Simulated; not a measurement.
**λ, α²F and ρ(T) of HfTa2 in the C11b ordering**

Question: is the lattice of HfTa2 in the C11b ordering stable, and if so, what are its coupling constant and resistivity?

Program: an electronic-structure code. Level of theory: DFT PBEsol, scalar-relativistic, plane waves, PAW. Results are calculated unless marked as measured.

Report form: the programs' logs are mostly left out.

The structure was built from a prototype and need not be the compound's stable phase.

## (1) The structure

It takes space group I4/mmm (No. 139, tetragonal). The conventional cell has a = 3.395 Å, b = 3.395 Å, c = 10.186 Å, α = 90.00°, β = 90.00°, γ = 90.00°. Hf has 8 Ta at 2.94 Å nearest. Ta has 4 Hf at 2.94 Å and 4 Ta at 2.94 Å nearest. Farther neighbours are not listed.

## (2) Rough relaxation

Large forces or a large pressure at the start call for a first relaxation with loose thresholds.

input.yaml reads:

```yaml
crystal:
  lattice:
    - [3.3953, 0.0, 0.0]
    - [0.0, 3.3953, 0.0]
    - [1.69765, 1.69765, 5.09294]
  atoms:
    - { symbol: Hf, position: [0.0, 0.0, 0.0] }
    - { symbol: Ta, position: [0.66666667, 0.66666667, 0.66666667] }
    - { symbol: Ta, position: [0.33333333, 0.33333333, 0.33333333] }
kpoints:
  mp_grid: { grid: [6, 6, 6] }
hamiltonian:
  xc: pbesol
scf:
  occupations: { method: gaussian, width: 0.1 }
output:
  forces: true
  stress: true
  eigenvalues: true
relax:
  adjacent_minimum: "off"
  f_tol: 0.05
  max_steps: 80
  cell: { stress_tol: 0.5 }
```

The run is started by

```sh
dft run input.yaml --threads 4 --pin off --max-ram 8192MiB --backend cpu --events-out ev --progress --plain --runs-dir out
```

The job ended after 6.2 s (4 threads of Arm Neoverse V1, shared host; peak memory 0.41 GiB; 22 s of CPU time).

Relaxation path:

| step | energy less that of the first step (eV) | largest force component (eV/Å) | pressure (GPa) | volume (Å³) |
| --- | --- | --- | --- | --- |
| 1 | 0.0000 | 1.2935 | -7.08 | 58.71 |
| 2 | -0.0504 | 1.4729 | 14.84 | 53.26 |
| 3 | -0.2530 | 0.4862 | -2.81 | 57.61 |
| 4 | -0.2743 | 0.0602 | -0.57 | 57.06 |
| 5 | -0.2748 | 0.0017 | 0.06 | 56.87 |
| 6* | -0.2743 | 0.0015 | 0.05 | 56.87 |

Relaxation steps marked * repeat the geometry before them on a plane-wave basis chosen anew for their cell, so energy and pressure can jump there.

The run keeps the 16 symmetry operations that it works with, so distortions that break them were not tested.

| conventional cell, symmetrised | before | after | change |
| --- | --- | --- | --- |
| a (Å) | 3.395 | 3.361 | -1.0 % |
| b (Å) | 3.395 | 3.361 | -1.0 % |
| c (Å) | 10.186 | 10.071 | -1.1 % |
| volume (Å³/atom) | 19.57 | 18.96 | -3.1 % |

The atoms that moved most (Å, as changes of fractional coordinates times the final cell):

| atom | dx | dy | dz | length |
| --- | --- | --- | --- | --- |
| Ta3 | 0.000 | 0.000 | 0.139 | 0.139 |
| Ta2 | 0.000 | 0.000 | -0.139 | 0.139 |

Final coordinates:

```cif
data_structure
_symmetry_space_group_name_H-M 'P 1'
_symmetry_Int_Tables_number 1
_cell_length_a 3.3606
_cell_length_b 3.3606
_cell_length_c 5.5683
_cell_angle_alpha 72.436
_cell_angle_beta 72.436
_cell_angle_gamma 90.000
_cell_volume 56.87
loop_
_atom_site_label
_atom_site_type_symbol
_atom_site_fract_x
_atom_site_fract_y
_atom_site_fract_z
_atom_site_occupancy
Hf1 Hf 0.00000 0.00000 0.00000 1
Ta2 Ta 0.68050 0.68050 0.63900 1
Ta3 Ta 0.31950 0.31950 0.36100 1
```

This step gave:

```yaml
pressure: 0.05490 GPa
volume_per_atom: 18.96 Å³
metallic_on_mesh: yes
gap_on_the_k_mesh: 0 eV
```

The largest force is now 0.0015 eV/Å and the largest stress component 0.16 GPa.

## (3) Relaxing cell and atoms

The structure is brought to rest under this functional.

input.yaml, the sections that differ from step 2:

```yaml
crystal:
  lattice:
    - [3.3605977927, 0.0, 0.0]
    - [0.0, 3.3605977927, 0.0]
    - [1.6802988964, 1.6802988964, 5.0357467585]
  atoms:
    - { symbol: Hf, position: [0.0, 0.0, 0.0] }
    - { symbol: Ta, position: [0.6804993664, 0.6804993664, 0.6390012672] }
    - { symbol: Ta, position: [0.3195006336, 0.3195006336, 0.3609987328] }
kpoints:
  mp_grid: { grid: [10, 10, 10] }
relax:
  adjacent_minimum: "off"
  f_tol: 0.005
  max_steps: 80
  cell: { stress_tol: 0.05 }
# hamiltonian, scf, output: as in step 2
```

Wall time 14 s (4 threads); peak memory 0.49 GiB; 54 s of CPU time.

Step by step:

```
step  energy less that of the first step (eV)  largest force component (eV/Å)  pressure (GPa)  volume (Å³)
   1                                   0.0000                          0.0685            0.04        56.87
   2                                  -0.0025                          0.0674           -0.09        56.78
   3                                  -0.0028                          0.0271            0.03        56.81
   4                                  -0.0028                          0.0001            0.00        56.80
   5                                  -0.0028                          0.0002            0.00        56.80
```

The log counts 1 steps on a newly chosen plane-wave basis, not all of them marked here; energy and pressure can jump at such steps.

```csv
"conventional cell, symmetrised",before,after,change
a (Å),3.361,3.342,-0.6 %
b (Å),3.361,3.342,-0.6 %
c (Å),10.071,10.172,+1.0 %
volume (Å³/atom),18.96,18.93,-0.1 %
```

The relaxed structure:

```
Hf Ta
1.0
     3.34171    0.00000    0.00000
     0.00000    3.34171    0.00000
     1.67085    1.67085    5.08618
Hf Ta
1 2
Direct
  0.00000 0.00000 0.00000
  0.67978 0.67978 0.64043
  0.32022 0.32022 0.35957
```

This step gave:

```
pressure        : 0.003805 GPa
volume per atom : 18.93 Å³
```

The largest force is now 2.5e-4 eV/Å and the largest stress component 0.024 GPa.

## (4) Relaxing tightly for phonons

Residual forces and stress shift phonon frequencies, so the cell is relaxed again, with tight thresholds and the mesh and smearing of this input.

input.yaml reads:

```yaml
crystal:
  lattice:
    - [3.3417091782, 0.0, 0.0]
    - [0.0, 3.3417091782, 0.0]
    - [1.6708545891, 1.6708545891, 5.086175813]
  atoms:
    - { symbol: Hf, position: [0.0, 0.0, 0.0] }
    - { symbol: Ta, position: [0.6797826852, 0.6797826852, 0.6404346297] }
    - { symbol: Ta, position: [0.3202173148, 0.3202173148, 0.3595653703] }
kpoints:
  mp_grid: { grid: [8, 8, 8] }
hamiltonian:
  xc: pbesol
scf:
  occupations: { method: methfessel_paxton, width: 0.2 }
output:
  forces: true
  stress: true
  eigenvalues: true
relax:
  adjacent_minimum: "off"
  f_tol: 0.001
  max_steps: 60
  cell: { stress_tol: 0.01 }
```

Run time: 9.7 s. Hardware: 4 threads; peak memory 0.45 GiB; 36 s of CPU time.

The steps of the relaxation:

```csv
step,energy less that of the first step (eV),largest force component (eV/Å),pressure (GPa),volume (Å³)
1,0.0000,0.0567,-0.33,56.80
2,0.0006,0.0972,0.77,56.50
3,-0.0004,0.0003,-0.03,56.73
4,-0.0004,0.0000,0.01,56.71
5,-0.0004,0.0000,0.00,56.71
6,-0.0003,0.0000,0.00,56.71
```

The log counts 1 steps on a newly chosen plane-wave basis, not all of them marked here; energy and pressure can jump at such steps. Relaxation step 2 was tried and not accepted.

```csv
"conventional cell, symmetrised",before,after,change
a (Å),3.342,3.342,+0.0 %
b (Å),3.342,3.342,+0.0 %
c (Å),10.172,10.154,-0.2 %
volume (Å³/atom),18.93,18.90,-0.1 %
```

Final coordinates:

```cif
data_structure
_symmetry_space_group_name_H-M 'P 1'
_symmetry_Int_Tables_number 1
_cell_length_a 3.3423
_cell_length_b 3.3423
_cell_length_c 5.5999
_cell_angle_alpha 72.637
_cell_angle_beta 72.637
_cell_angle_gamma 90.000
_cell_volume 56.71
loop_
_atom_site_label
_atom_site_type_symbol
_atom_site_fract_x
_atom_site_fract_y
_atom_site_fract_z
_atom_site_occupancy
Hf1 Hf 0.00000 0.00000 0.00000 1
Ta2 Ta 0.68010 0.68010 0.63980 1
Ta3 Ta 0.31990 0.31990 0.36020 1
```

Numbers from this step:

```yaml
pressure: -2.29e-4 GPa
volume_per_atom: 18.90 Å³
```

The largest force is now 1.2e-6 eV/Å and the largest stress component 8.2e-4 GPa, small enough for phonons.

## (5) Phonons by linear response: q 2×2×2, k 6×6×6

Before any scattering is computed, the phonons show whether the structure is a minimum.

input.yaml reads:

```yaml
crystal:
  lattice:
    - [3.3423403619, 0.0, 0.0]
    - [0.0, 3.3423403619, 0.0]
    - [1.6711701809, 1.6711701809, 5.0767900835]
  atoms:
    - { symbol: Hf, position: [0.0, 0.0, 0.0] }
    - { symbol: Ta, position: [0.6800983924, 0.6800983924, 0.6398032152] }
    - { symbol: Ta, position: [0.3199016076, 0.3199016076, 0.3601967848] }
kpoints:
  mp_grid: { grid: [6, 6, 6] }
hamiltonian:
  xc: pbesol
scf:
  occupations: { method: methfessel_paxton, width: 0.2 }
output:
  eigenvalues: true
phonons:
  method: dfpt
  qmesh: [2, 2, 2]
  temperatures: { t_max: 1000, t_step: 50 }
  qpath:
    path:
      - [[0.0, 0.0, 0.0], [0.5, 0.5, 0.5], [0.5, 0.5, 0.75], [0.5, 0.0, 0.5], [0.0, 0.0, 0.0], [0.0, 0.0, 0.5], [0.44582076, 0.0, 0.72291038]]
      - [[0.55417924, 0.0, 0.27708962], [0.0, 0.0, 0.0]]
      - [[0.5, 0.5, 0.5], [0.55417924, 0.44582076, 0.5]]
      - [[0.44582076, 0.44582076, 0.94582076], [0.0, 0.0, 0.5]]
    npoints: 10
```

Elapsed: 57 s, on 4 threads; peak memory 0.79 GiB.

Numbers from this step:

```
zero point energy                                                              : 0.05577 eV/cell
share of imaginary modes in the plain interpolation between solved wavevectors : 0
highest frequency, solved or plainly interpolated                              : 155.7 cm⁻¹
Debye temperature (second moment)                                              : 193 K
```

Solved on the 2×2×2 mesh alone; all other wavevectors are interpolated. The phonon branches at the labelled points (cm⁻¹):

```csv
point,branch 1,branch 2,branch 3,branch 4,branch 5,branch 6,branch 7,branch 8,branch 9
Γ,0,0,0,120,120,138,146,146,148
halfway,57,86,92,93,106,111,124,131,133
X,69,81,88,94,95,96,96,121,134
halfway,70,78,83,89,93,103,109,119,131
P,72,72,80,90,90,111,114,122,122
halfway,58,83,89,98,99,109,111,124,127
N,39,85,88,90,103,118,123,127,135
halfway,52,52,74,97,116,119,126,143,145
Γ,0,0,0,120,120,138,146,146,148
halfway,28,28,46,100,100,126,134,152,152
M,61,61,65,65,89,91,122,156,156
halfway,49,57,79,89,90,102,117,145,149
S,23,70,92,102,105,120,124,126,127
jump to S0,23,70,92,102,105,120,124,126,127
halfway,54,69,71,97,112,121,127,140,145
Γ,0,0,0,120,120,138,146,146,148
jump to X,69,81,88,94,95,96,96,121,134
halfway,70,82,87,93,94,97,98,121,135
R,71,82,85,90,93,98,101,121,135
jump to G,71,82,85,90,93,98,101,121,135
halfway,50,72,78,82,94,108,117,131,147
M,61,61,65,65,89,91,122,156,156
```

Lowest modes at the softest wavevector of the mesh. The modes at q = (0.000, 0.500, 0.000) (shares of kinetic energy by element, %):

```csv
mode,frequency (cm⁻¹),Hf %,Ta %
1,38.6,15,85
2,84.7,0,100
3,87.5,73,27
4,90.3,94,6
5,103.0,49,51
6,118.0,0,100
```

Displacements in mode 1 (38.6 cm⁻¹), the largest set to 1, in the home cell:
```
Hf1  0.00  0.66 -0.03
Ta2  0.00  0.50 -1.00
Ta3  0.00 -0.50  1.00
```

Displacements in mode 2 (84.7 cm⁻¹), the largest set to 1, in the home cell:
```
Hf1 0.00 0.00 0.00
Ta2 0.00 1.00 1.00
Ta3 0.00 1.00 1.00
```

Among the solved wavevectors the lowest mode, translations apart, is 38.6 cm⁻¹, so these are real on this k mesh.

## (6) Coupling and resistivity: q 2×2×2, k 6×6×6, scattering 8×8×8

A first run on coarse meshes.

input.yaml: that of step 5 with these lines changed.

```diff
@@ -28 +28,5 @@
     npoints: 10
+  electrical_resistivity:
+    mesh: [8, 8, 8]
+    temperatures: [20.0, 50.0, 77.0, 100.0, 150.0, 200.0, 300.0, 400.0, 600.0, 800.0]
+  electron_occupations: "off"
```

The job ended after 2 min (4 threads; peak memory 0.91 GiB).

This step gave:

* resistivity at 300 K: 38.45 μΩ cm, mean of the axes
* coupling constant λ: 1.145
* density of states at the Fermi level: 1.844 states/eV a spin and cell
* log mean phonon energy ħω_log: 10.31 meV
* transport coupling constant λ_tr: 1.077, 1.077, 1.09 (xx, yy, zz)
* Drude plasma energy: 6.235, 6.235, 4.962 eV (xx, yy, zz)
* resistivity times mean free path: 5.969, 5.969, 9.566 × 10⁻¹⁶ Ω m² (xx, yy, zz)
* second-moment phonon energy ħω₂: 11.8 meV, from the broadened α²F curve

The Eliashberg function α²F has structure finer than the step of the table below, so its rows give means over 1 meV, whole bins alone (the curve runs from 0.075 to 19.2 meV). Peaks (meV: height): α²F 9.6: 0.638, 10.9: 0.662, 12.1: 1.09, 12.9: 0.861, 14.9: 0.846, 15.8: 0.596; α²F tr 9.6: 0.609, 10.9: 0.648, 12.1: 1.12, 12.9: 0.806, 13.5: 0.790, 14.9: 0.800, 15.8: 0.602.

The Eliashberg function α²F by phonon energy; means over each step:

```
phonon energy (meV)      α²F   α²F tr
                  1   6.2e-5   2.9e-5
                  2  0.00121   5.3e-4
                  3   0.0121  0.00685
                  4   0.0610   0.0413
                  5    0.149    0.117
                  6    0.203    0.178
                  7    0.210    0.198
                  8    0.341    0.327
                  9    0.405    0.378
                 10    0.371    0.353
                 11    0.471    0.457
                 12    0.767    0.787
                 13    0.715    0.703
                 14    0.701    0.688
                 15    0.643    0.615
                 16    0.539    0.542
                 17    0.419    0.420
                 18    0.322    0.286
```

By its own test the run is not converged in the mesh. λ = 1.15 and 38.5 μΩ cm at 300 K. The run's own test puts 45 % between its two finest meshes on the component of the resistivity at 300 K that moves most, so it is not converged.

## (7) Electron–phonon run: q 2×2×2, k 8×8×8, scattering 12×12×12

The next rung changes the k mesh of the density and its response; the scattering mesh, which samples the Fermi surface.

input.yaml: that of step 6 with these lines changed.

```diff
@@ -10,3 +10,3 @@
 kpoints:
-  mp_grid: { grid: [6, 6, 6] }
+  mp_grid: { grid: [8, 8, 8] }
 hamiltonian:
@@ -29,4 +29,3 @@
   electrical_resistivity:
-    mesh: [8, 8, 8]
+    mesh: [12, 12, 12]
     temperatures: [20.0, 50.0, 77.0, 100.0, 150.0, 200.0, 300.0, 400.0, 600.0, 800.0]
-  electron_occupations: "off"
```

Wall time 4.3 min (4 threads); peak memory 1.6 GiB; 16 min of CPU time.

Numbers from this step:

```
zero point energy                                 : 0.05948 eV/cell
highest frequency, solved or plainly interpolated : 158.6 cm⁻¹
Debye temperature (second moment)                 : 205 K
resistivity at 300 K                              : 32.84 μΩ cm, mean of the axes
coupling constant λ                               : 1.128
density of states at the Fermi level              : 2.53 states/eV a spin and cell
log mean phonon energy ħω_log                     : 11.75 meV
transport coupling constant λ_tr                  : 1.21, 1.21, 1.212 (xx, yy, zz)
Drude plasma energy                               : 6.435, 6.435, 4.814 eV (xx, yy, zz)
resistivity times mean free path                  : 5.723, 5.723, 9.433 × 10⁻¹⁶ Ω m² (xx, yy, zz)
second-moment phonon energy ħω₂                   : 12.91 meV, from the broadened α²F curve
```

By its own test the run is not converged in the mesh. λ = 1.13 and 32.8 μΩ cm at 300 K, against 1.15 and 38.5 in the run with q 2×2×2, k 6×6×6, scattering 8×8×8 (-1.5 % and -14.6 %). The run's own test puts 52 % between its two finest meshes on the component of the resistivity at 300 K that moves most, more than that change. By the run's own test λ moves by 26 % between its two finest scattering meshes.

## (8) Resistivity, another input

Exact exchange is asked for in the same input.

This step: DFT HSE06, scalar-relativistic, plane waves, PAW.

input.yaml: that of step 7 with these lines changed.

```diff
@@ -10,7 +10,8 @@
 kpoints:
-  mp_grid: { grid: [8, 8, 8] }
+  mp_grid: { grid: [6, 6, 6] }
 hamiltonian:
-  xc: pbesol
+  xc: hse06
 scf:
   occupations: { method: methfessel_paxton, width: 0.2 }
+  max_iter: 80
 output:
@@ -29,3 +30,4 @@
   electrical_resistivity:
-    mesh: [12, 12, 12]
+    mesh: [8, 8, 8]
     temperatures: [20.0, 50.0, 77.0, 100.0, 150.0, 200.0, 300.0, 400.0, 600.0, 800.0]
+  electron_occupations: "off"
```

Run time: 0.03 s. Hardware: 4 threads; peak memory 0.032 GiB.

The program refused the input before any cycle.

The program's message: “Error: phonons.electrical_resistivity / phonons.superconductivity / phonons.carrier_mobility with hamiltonian.xc: <hybrid> — the change of the exact-exchange operator with a displacement is not formed …”

The change that led to it: xc = "hse06".

The input has a hybrid functional; the first mend is to keep a semilocal functional here, or ask for couplings at a supercell's wavevectors.

## (9) Coupling and resistivity: cold smearing of 0.5 eV

The smearing of the ground state and the response alone departs from the run on q 2×2×2, k 6×6×6, scattering 8×8×8; it decides how sharply the Fermi surface screens the phonons.

This step: DFT PBEsol, scalar-relativistic, plane waves, PAW.

input.yaml: that of step 8 with these lines changed.

```diff
@@ -12,6 +12,5 @@
 hamiltonian:
-  xc: hse06
+  xc: pbesol
 scf:
-  occupations: { method: methfessel_paxton, width: 0.2 }
-  max_iter: 80
+  occupations: { method: cold, width: 0.5 }
 output:
```

Elapsed: 2.1 min, on 4 threads; peak memory 0.93 GiB; 7.7 min of CPU time.

Numbers from this step:

| Quantity | Value |
| --- | --- |
| zero point energy | 0.05790 eV/cell |
| highest frequency, solved or plainly interpolated | 157.3 cm⁻¹ |
| Debye temperature (second moment) | 200 K |
| resistivity at 300 K | 34.23 μΩ cm, mean of the axes |
| coupling constant λ | 1.008 |
| density of states at the Fermi level | 1.841 states/eV a spin and cell |
| log mean phonon energy ħω_log | 11.27 meV |
| transport coupling constant λ_tr | 0.962, 0.962, 0.9591 (xx, yy, zz) |
| Drude plasma energy | 6.237, 6.237, 4.962 eV (xx, yy, zz) |
| resistivity times mean free path | 5.971, 5.971, 9.579 × 10⁻¹⁶ Ω m² (xx, yy, zz) |
| second-moment phonon energy ħω₂ | 12.58 meV, from the broadened α²F curve |

Resistivity, by row:

```
T (K)  ρ_xx (μΩ cm)   ρ_yy    ρ_zz  ρ by Ziman's lowest order, mean  ρ by relaxation times, mean  within 2 % of the coarser mesh
   20         0.137  0.137  0.2255                           0.2698                       0.1851                              no
   50         2.457  2.457   3.879                            3.408                        3.083                              no
   77          5.61   5.61   8.842                            7.157                        6.983                              no
  100         8.246  8.246   12.99                            10.29                        10.24                              no
  150         13.62  13.62   21.48                            16.79                        16.91                              no
  200         18.72  18.72   29.55                            23.06                        23.24                              no
  300         28.66  28.66   45.36                            35.35                        35.61                              no
  400         38.52  38.52   61.25                            47.65                        47.96                              no
  600         58.35  58.35   94.07                            72.81                        73.07                              no
  800         78.13  78.13   128.4                            98.48                        98.63                              no
```

Some states were left unconverged by the eigensolver. By its own test the run is not converged in the mesh. λ = 1.01 and 34.2 μΩ cm at 300 K, against 1.15 and 38.5 in the run with q 2×2×2, k 6×6×6, scattering 8×8×8 (-12.0 % and -11.0 %). N(E_F) moves by -0.2 % and the coupling-weighted phonon energy by +6.6 %; λ goes as N/ω², which would give -12.2 % if the matrix elements stayed. The run's own test puts 42 % between its two finest meshes on the component of the resistivity at 300 K that moves most, more than that change; on the next coarser mesh the mean ρ changes by -11.6 % between the two runs, against -11.0 % on the finest. A setting like this serves as a test and not for results.

[end of part 1 of 2]

[Logs are printed without paths, hosts, clocks, repeated set-up lines and the standing remarks that a program may print on its own settings, such as how far it seeks lower states.]

[Hosts, paths, dates, database ids (printed as entryN), source tags and the programs' standing remarks are cut or masked in the printed files.]
